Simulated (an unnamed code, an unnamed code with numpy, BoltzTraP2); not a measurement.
## Strain and the band edges of CuAgI2 (invented, CuAu-ordered zincblende type)

Aim: how do the band edges of CuAgI2 (invented, CuAu-ordered zincblende type) move and split under small strains? The cell was relaxed beforehand at this level; its volume lies 5.8 % under that of the starting entry.

Program: the unnamed code. Level of theory: DFT PBE, scalar-relativistic, plane waves, PAW. Results are calculated unless marked as measured.

Report form: the programs' logs are mostly left out.

### 1. Starting point

Symmetry: P-4m2, No. 115, tetragonal system. The conventional cell has a = 4.440 Å, b = 4.440 Å, c = 6.493 Å, α = 90.00°, β = 90.00°, γ = 90.00°. Nearest to Cu lie 4 I at 2.65 Å. Ag has 4 I at 2.86 Å nearest. Nearest to I lie 2 Cu at 2.65 Å and 2 Ag at 2.86 Å. Farther neighbours and most contacts between anions are not listed.

As a file:

```cif
data_structure
_symmetry_space_group_name_H-M 'P 1'
_symmetry_Int_Tables_number 1
_cell_length_a 4.4396
_cell_length_b 4.4396
_cell_length_c 6.4926
_cell_angle_alpha 90.000
_cell_angle_beta 90.000
_cell_angle_gamma 90.000
_cell_volume 127.97
loop_
_atom_site_label
_atom_site_type_symbol
_atom_site_fract_x
_atom_site_fract_y
_atom_site_fract_z
_atom_site_occupancy
Cu1 Cu 0.00000 0.00000 0.00000 1
Ag2 Ag 0.50000 0.50000 0.50000 1
I3 I 0.00000 0.50000 0.22303 1
I4 I 0.50000 0.00000 0.77697 1
```

### 2. Tight relaxation

The runs that follow take small differences, which need a base closer to rest than an ordinary relaxation gives.

input.yaml reads:

```yaml
crystal:
  lattice:
    - [4.4395701397, 0.0, 0.0]
    - [0.0, 4.4395701397, 0.0]
    - [0.0, 0.0, 6.4926370573]
  atoms:
    - { symbol: Cu, position: [0.0, 0.0, 0.0] }
    - { symbol: Ag, position: [0.5, 0.5, 0.5] }
    - { symbol: I, position: [0.0, 0.5, 0.2230274596] }
    - { symbol: I, position: [0.5, 0.0, 0.7769725404] }
kpoints:
  mp_grid: { grid: [6, 6, 4] }
hamiltonian:
  xc: pbe
scf:
  occupations: { method: fixed }
output:
  forces: true
  stress: true
  eigenvalues: true
relax:
  adjacent_minimum: "off"
  f_tol: 0.001
  max_steps: 60
  cell: { stress_tol: 0.01 }
```

Command:

```console
> dft run input.yaml --threads 2 --pin off --max-ram 5120MiB --backend cpu --events-out ev --progress --plain --runs-dir out
```

It took 18 s on 2 threads of Arm Neoverse V2, shared host; peak memory 0.46 GiB.

Little changed from the start: no atom moved by 0.005 Å and no cell edge by 0.1 %.

This step gave:

```
free energy                         : -29242.3348 eV
pressure                            : 0.004712 GPa
energy per atom                     : -7310.5837 eV
volume per atom                     : 31.99 Å³
VBM k                               : 0, 0, 0
CBM k                               : 0, 0, 0
gap on the ground-state mesh        : 1.009 eV
direct gap on the ground-state mesh : 1.009 eV
```

### 3. Effective masses

The curvature is taken from levels at small steps around each extremum, in 13 directions and at two step lengths.

input.yaml, the sections that differ from step 2:

```yaml
scf:
  occupations: { method: gaussian, width: 0.01 }
  n_extra_bands: 10
output:
  eigenvalues: true
  eigenstates:
    kpoints:
      - [0.0, 0.0, 0.0]
      - [0.005652636, 0.0, 0.0]
      - [0.0, 0.005652636, 0.0]
      - [0.0, 0.0, 0.008266682]
      - [0.003997017, 0.003997017, 0.0]
      - [0.003997017, -0.003997017, 0.0]
      - [0.003997017, 0.0, 0.005845427]
      - [0.003997017, 0.0, -0.005845427]
      [... 151 more points cut here ...]
checkpoint:
  read: start.run
  write: ck
  compress: false
  write_wavefunctions: false
  write_every: 100000
# crystal, kpoints, hamiltonian: as in step 2
# relax: removed
```

It took 38 s on 2 threads; peak memory 0.68 GiB.

Numbers from this step:

- gap: 1.010 eV
- gap on the ground-state mesh: 1.010 eV
- direct gap on the ground-state mesh: 1.010 eV
- least direct gap at the extrema: 1.010 eV

Principal masses from central differences at 0.008 and 0.03 1/Å; none where several bands meet, where no mass tensor could be fitted or where the gap at the point is too small for a parabola. Band extrema:

| band | point | k1 | k2 | k3 | valleys in the zone | degeneracy | E - E_VBM (eV) | direct gap there (eV) | m1 (m_e) | m2 (m_e) | m3 (m_e) | DOS mass of one valley (m_e) | conductivity mass (m_e) | non-parabolicity (1/eV) |
| --- | --- | --- | --- | --- | --- | --- | --- | --- | --- | --- | --- | --- | --- | --- |
| conduction | Γ | 0 | 0 | 0 | 1 | 1 | 1.01 | 1.01 | 0.155 | 0.155 | 0.157 | 0.155 | 0.155 | - |
| valence | Γ | 0 | 0 | 0 | 1 | 2 | 0 | 1.01 | - | - | - | - | - | - |
| valence | R | 0 | -0.5 | -0.5 | 2 | 1 | -0.4165 | 2.658 | 0.643 | 1.35 | 2.48 | 1.29 | 1.11 | - |

The refined gap is 1.010 eV, within a few meV of the value on the ground-state mesh. Spin–orbit coupling is left out, and with these heavy atoms it can move the edges and change the masses.

### 4. Strained cell: uniform, +0.5 %

Uniform scaling of the cell gives the volume potentials and the stiffness against it.

The cell differs from the one that the last finished run ended in (a 4.440 → 4.462 Å, b 4.440 → 4.462 Å, c 6.493 → 6.525 Å).

input.yaml reads:

```yaml
crystal:
  lattice:
    - [4.4617679904, 0.0, 0.0]
    - [0.0, 4.4617679904, 0.0]
    - [0.0, 0.0, 6.5251002426]
  atoms:
    - { symbol: Cu, position: [0.0, 0.0, 0.0] }
    - { symbol: Ag, position: [0.5, 0.5, 0.5] }
    - { symbol: I, position: [0.0, 0.5, 0.2230274596] }
    - { symbol: I, position: [0.5, 0.0, 0.7769725404] }
kpoints:
  mp_grid: { grid: [6, 6, 4] }
hamiltonian:
  xc: pbe
scf:
  occupations: { method: gaussian, width: 0.01 }
  n_extra_bands: 8
output:
  forces: true
  stress: true
  eigenvalues: true
  eigenstates: { kpoints: [[0.0, 0.0, 0.0], [0.0, 0.0, 0.0]] }
  write_potential: true
  volumetric_format: npy
relax:
  adjacent_minimum: "off"
  f_tol: 0.002
  max_steps: 30
```

Elapsed: 15 s, on 2 threads; peak memory 0.46 GiB.

No atom moved by 0.005 Å in the relaxation.

From the run's Fermi level; bands 1 to 36 are filled. Levels at the listed points:

| k1 | k2 | k3 | band 34 (eV) | band 35 (eV) | band 36 (eV) | band 37 (eV) | band 38 (eV) | band 39 (eV) |
| --- | --- | --- | --- | --- | --- | --- | --- | --- |
| 0 | 0 | 0 | -0.526 | -0.4936 | -0.4936 | 0.4935 | 2.775 | 2.82 |
| 0 | 0 | 0 | -0.526 | -0.4936 | -0.4936 | 0.4935 | 2.775 | 2.82 |

The pressure is -0.45 GPa.

### 5. Strained cell: uniform, -0.5 %

The same strain reversed: the difference of the two runs gives the linear term.

The cell differs from the one that the last finished run ended in (a 4.462 → 4.417 Å, b 4.462 → 4.417 Å, c 6.525 → 6.460 Å).

Changes to input.yaml since step 4:

```diff
@@ -2,5 +2,5 @@
   lattice:
-    - [4.4617679904, 0.0, 0.0]
-    - [0.0, 4.4617679904, 0.0]
-    - [0.0, 0.0, 6.5251002426]
+    - [4.417372289, 0.0, 0.0]
+    - [0.0, 4.417372289, 0.0]
+    - [0.0, 0.0, 6.460173872]
   atoms:
```

Run time: 21 s. Hardware: 2 threads; peak memory 0.46 GiB.

No atom moved by 0.005 Å in the relaxation.

From the run's Fermi level; bands 1 to 36 are filled. Levels at the listed points:

| k1 | k2 | k3 | band 34 (eV) | band 35 (eV) | band 36 (eV) | band 37 (eV) | band 38 (eV) | band 39 (eV) |
| --- | --- | --- | --- | --- | --- | --- | --- | --- |
| 0 | 0 | 0 | -0.5532 | -0.5162 | -0.5162 | 0.5161 | 2.702 | 2.806 |
| 0 | 0 | 0 | -0.5532 | -0.5162 | -0.5162 | 0.5161 | 2.702 | 2.806 |

The pressure is 0.50 GPa.

### 6. Strained cell: along x, +0.5 %

A stretch along x gives the potentials and stresses for that axis.

The cell differs from the one that the last finished run ended in (a 4.417 → 4.462 Å, b 4.417 → 4.440 Å, c 6.460 → 6.493 Å).

Changes to input.yaml since step 5:

```diff
@@ -2,5 +2,5 @@
   lattice:
-    - [4.417372289, 0.0, 0.0]
-    - [0.0, 4.417372289, 0.0]
-    - [0.0, 0.0, 6.460173872]
+    - [4.4617679904, 0.0, 0.0]
+    - [0.0, 4.4395701397, 0.0]
+    - [0.0, 0.0, 6.4926370573]
   atoms:
```

It took 46 s on 2 threads; peak memory 0.51 GiB; 91 s of CPU time.

No atom moved by 0.005 Å in the relaxation.

From the run's Fermi level; bands 1 to 36 are filled. Levels at the listed points:

| k1 | k2 | k3 | band 34 (eV) | band 35 (eV) | band 36 (eV) | band 37 (eV) | band 38 (eV) | band 39 (eV) |
| --- | --- | --- | --- | --- | --- | --- | --- | --- |
| 0 | 0 | 0 | -0.5337 | -0.5067 | -0.5004 | 0.5004 | 2.733 | 2.817 |
| 0 | 0 | 0 | -0.5337 | -0.5067 | -0.5004 | 0.5004 | 2.733 | 2.817 |

### 7. Strained cell: along x, -0.5 %

The opposite sign, so that central differences cancel the even orders.

The cell differs from the one that the last finished run ended in (a 4.462 → 4.417 Å).

Changes to input.yaml since step 6:

```diff
@@ -2,3 +2,3 @@
   lattice:
-    - [4.4617679904, 0.0, 0.0]
+    - [4.417372289, 0.0, 0.0]
     - [0.0, 4.4395701397, 0.0]
```

It took 43 s on 2 threads; peak memory 0.51 GiB.

No atom moved by 0.005 Å in the relaxation.

From the run's Fermi level; bands 1 to 36 are filled. Levels at the listed points:

| k1 | k2 | k3 | band 34 (eV) | band 35 (eV) | band 36 (eV) | band 37 (eV) | band 38 (eV) | band 39 (eV) |
| --- | --- | --- | --- | --- | --- | --- | --- | --- |
| 0 | 0 | 0 | -0.5483 | -0.5122 | -0.5059 | 0.5059 | 2.72 | 2.83 |
| 0 | 0 | 0 | -0.5483 | -0.5122 | -0.5059 | 0.5059 | 2.72 | 2.83 |

### 8. Strained cell: along z, +0.5 %

A stretch along z gives the potentials and stresses for that axis.

The cell differs from the one that the last finished run ended in (a 4.417 → 4.440 Å, c 6.493 → 6.525 Å).

Changes to input.yaml since step 7:

```diff
@@ -2,5 +2,5 @@
   lattice:
-    - [4.417372289, 0.0, 0.0]
+    - [4.4395701397, 0.0, 0.0]
     - [0.0, 4.4395701397, 0.0]
-    - [0.0, 0.0, 6.4926370573]
+    - [0.0, 0.0, 6.5251002426]
   atoms:
```

It took 15 s on 2 threads; peak memory 0.46 GiB.

From the run's Fermi level; bands 1 to 36 are filled. Levels at the listed points:

| k1 | k2 | k3 | band 34 (eV) | band 35 (eV) | band 36 (eV) | band 37 (eV) | band 38 (eV) | band 39 (eV) |
| --- | --- | --- | --- | --- | --- | --- | --- | --- |
| 0 | 0 | 0 | -0.5404 | -0.499 | -0.499 | 0.499 | 2.759 | 2.838 |
| 0 | 0 | 0 | -0.5404 | -0.499 | -0.499 | 0.499 | 2.759 | 2.838 |

### 9. Strained cell: along z, -0.5 %

The cell differs from the one that the last finished run ended in (c 6.525 → 6.460 Å).

Changes to input.yaml since step 8:

```diff
@@ -4,3 +4,3 @@
     - [0.0, 4.4395701397, 0.0]
-    - [0.0, 0.0, 6.5251002426]
+    - [0.0, 0.0, 6.460173872]
   atoms:
```

Wall time 14 s (2 threads); peak memory 0.46 GiB.

From the run's Fermi level; bands 1 to 36 are filled. Levels at the listed points:

| k1 | k2 | k3 | band 34 (eV) | band 35 (eV) | band 36 (eV) | band 37 (eV) | band 38 (eV) | band 39 (eV) |
| --- | --- | --- | --- | --- | --- | --- | --- | --- |
| 0 | 0 | 0 | -0.5384 | -0.5106 | -0.5106 | 0.5105 | 2.718 | 2.791 |
| 0 | 0 | 0 | -0.5384 | -0.5106 | -0.5106 | 0.5105 | 2.718 | 2.791 |

### 10. Deformation potentials

Levels of different cells share no zero. Differences between bands need none; single edges are taken against the potential at the nuclei and a deep semicore band.

This step: DFT PBE, scalar-relativistic, plane waves, PAW (unnamed code with numpy post-processing).

Numbers from this step:

- modulus for uniform scaling (Voigt): 31.8 GPa
- conduction volume potential: -5.141 eV, from the deepest semicore band
- valence volume potential: -3.635 eV, from the deepest semicore band
- longitudinal constants: 46.9, 46.9, 41.5 GPa, along x, y and z of the run's Cartesian frame, ions relaxed
- bulk modulus: 31.7 GPa
- volume deformation potential of the gap: -1.506 eV, dE_gap/dlnV

Central differences at +-0.005; hydro per unit volume strain; mean over a degenerate set; potential at the nuclei: smooth potential under a Gaussian of 0.2 Å, mean over atoms; neither reference gives absolute potentials; axial rows are left out, since a level close to the edge can cross it under strain. Deformation, by row:

| strain | band | point | kx (Å⁻¹) | ky (Å⁻¹) | kz (Å⁻¹) | dE/d(strain), from the electrostatic potential at the nuclei (eV) | the same from the deepest semicore band (eV) | lowest branch less the mean (eV) | highest branch less the mean (eV) |
| --- | --- | --- | --- | --- | --- | --- | --- | --- | --- |
| hydro | conduction | Γ | 0 | 0 | 0 | -4.687 | -5.141 | - | - |
| hydro | valence | Γ | 0 | 0 | 0 | -3.181 | -3.635 | 0 | 0 |

One per cent more volume, by uniform scaling, moves the gap of 1.01 eV by -15 meV.

### 11. Results

```
modulus for uniform scaling (Voigt)     : 31.8 GPa
conduction volume potential             : -5.141 eV, from the deepest semicore band
valence volume potential                : -3.635 eV, from the deepest semicore band
longitudinal constants                  : 46.9, 46.9, 41.5 GPa, along x, y and z of the run's Cartesian frame, ions relaxed
bulk modulus                            : 31.7 GPa
volume deformation potential of the gap : -1.506 eV, dE_gap/dlnV
```

The gap changes by -1.51 eV per unit of uniform volume strain; no pressure coefficient is given, since the simple scheme used here fails for monoclinic and triclinic cells, for very soft cells and where levels near the edge can cross. Uniform shrinking of the cell opens the gap. Differences between bands need no reference. Shifts of a single edge depend on the reference, and neither one used here is absolute. Spin–orbit coupling is left out, which can shift and split bands of the heavier elements. The structure was built on a prototype and is not known to exist; its stability against other structures was not tested.

[Launcher and loader lines and one remark on files are left out of these logs.]

[Logs are printed without paths, hosts, clocks, repeated set-up lines and the standing remarks that a program may print on its own settings, such as how far it seeks lower states.]

[Hosts, paths, dates, database ids (printed as entryN), source tags and the programs' standing remarks are cut or masked in the printed files.]
